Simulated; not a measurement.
1T-PbSTe monolayer in a perpendicular field. The cell holds 3 atoms: 1 Te, 1 Pb and 1 S. Its edges and angles: a = 3.771 Å, b = 3.771 Å, c = 22.051 Å, α = 90.0°, β = 90.0°, γ = 120.0°. Vacuum lies along c. The calculation used plane-wave DFT, PBE-D3(BJ), built-in PAW (set soft_1); PAW set soft_1 (and 1 further level or step), with cutoff 420 eV, 18×18×1 k-mesh, smearing width 0.02585 eV, 1 layers, stack 1T-PbSTe monolayer, PAW set soft 1 in one of its runs. The gap without field is none, the work function, upper face is 5.95 eV and the step between the vacuum levels is 0.767 eV. The equivalent conductor thickness, atoms held is 6.35 Å. It took 4 runs, 2.2 min in all on 2 threads of Arm Neoverse V2, shared host (the runs of this entry). The induced dipole equals that of a perfect conductor 6.35 Å thick, while the outer atoms lie 4.05 Å apart. The two faces differ: the vacuum level above lies 0.77 eV higher than the one below. The program's warnings: xc potential rough in thin density. There is no gap over 0.03 eV, with or without the field. Spin-orbit coupling is left out, which matters for the bands of elements this heavy.

```
Te Pb S
1.0
     3.77062    0.00000    0.00000
    -1.88531    3.26545    0.00000
     0.00000    0.00000   22.05083
Te Pb S
1 1 1
Direct
  0.66667 0.33333 0.40815
  0.00000 0.00000 0.52166
  0.33333 0.66667 0.59185
```

1T-VF2 monolayer in a perpendicular field. The cell holds 3 atoms: 2 F and 1 V. Its edges and angles: a = 2.658 Å, b = 2.658 Å, c = 20.730 Å, α = 90.0°, β = 90.0°, γ = 120.0°. Vacuum lies along c. The calculation used plane-wave DFT, PBE-D3(BJ), built-in PAW (set soft_1); PAW set soft_1 (and 1 further level or step), with cutoff 420 eV, 18×18×1 k-mesh, smearing width 0.02585 eV, 1 layers, stack 1T-VF2 monolayer, PAW set soft 1 in one of its runs. The gap without field is none. The work function, upper face is 5.43 eV and the equivalent conductor thickness, atoms held is 3.25 Å. It took 4 runs, 72 s in all on 2 threads of Arm Neoverse V2, shared host (the runs of this entry). The induced dipole equals that of a perfect conductor 3.25 Å thick, while the outer atoms lie 2.73 Å apart. There is no gap over 0.03 eV, with or without the field. The program's warnings: xc potential rough in thin density. The first relaxation ran with spin and lost its moment, and the later runs have none; other magnetic states were not tried.

```xyz
3
Lattice="2.6580 0.0000 0.0000 -1.3290 2.3019 0.0000 0.0000 0.0000 20.7303" Properties=species:S:1:pos:R:3
F     1.3290    0.7673    9.0000
V     0.0000    0.0000   10.3652
F     0.0000    1.5346   11.7303
```

W2CCl2 MXene monolayer in a perpendicular field. The cell holds 5 atoms: 2 Cl, 2 W and 1 C. Its edges and angles: a = 3.355 Å, b = 3.355 Å, c = 23.452 Å, α = 90.0°, β = 90.0°, γ = 120.0°. Vacuum lies along c. The calculation used plane-wave DFT, PBE-D3(BJ), built-in PAW (set soft_1); PAW set soft_1 (and 1 further level or step), with cutoff 420 eV, 18×18×1 k-mesh, smearing width 0.02585 eV, 1 layers, stack W2CCl2 MXene monolayer, PAW set soft 1 in one of its runs. The gap without field is none. The work function, upper face is 3.96 eV. The equivalent conductor thickness, atoms held is 6.98 Å. It took 4 runs, 2.5 min in all on 2 threads of Arm Neoverse V2, shared host (the runs of this entry). The induced dipole equals that of a perfect conductor 6.98 Å thick, while the outer atoms lie 5.45 Å apart. There is no gap over 0.03 eV, with or without the field. The program's warnings: xc potential rough in thin density. The main runs have no spin polarisation; a magnetic state could lie lower and would change these results. Spin-orbit coupling is left out, which matters for the bands of elements this heavy. The MXene's terminations sit over the metal atoms of its far layer; the site over carbon or nitrogen, which some compounds prefer, was not run.

```xyz
5
Lattice="3.3550 0.0000 0.0000 -1.6775 2.9055 0.0000 0.0000 0.0000 23.4515" Properties=species:S:1:pos:R:3
Cl    0.0000    1.9370    9.0000
W     1.6775    0.9685   10.8060
C     0.0000    0.0000   11.7258
W     0.0000    1.9370   12.6455
Cl    1.6775    0.9685   14.4515
```

[Logs are printed without paths, hosts, clocks, repeated set-up lines and the standing remarks that a program may print on its own settings, such as how far it seeks lower states.]

[Hosts, paths, dates, database ids (printed as entryN), source tags and the programs' standing remarks are cut or masked in the printed files.]

[Maps of the electrostatic potential energy from the program leave out the sawtooth potential of an applied field or a dipole correction, so their vacuum need not be flat; planar profiles and work functions include it.]
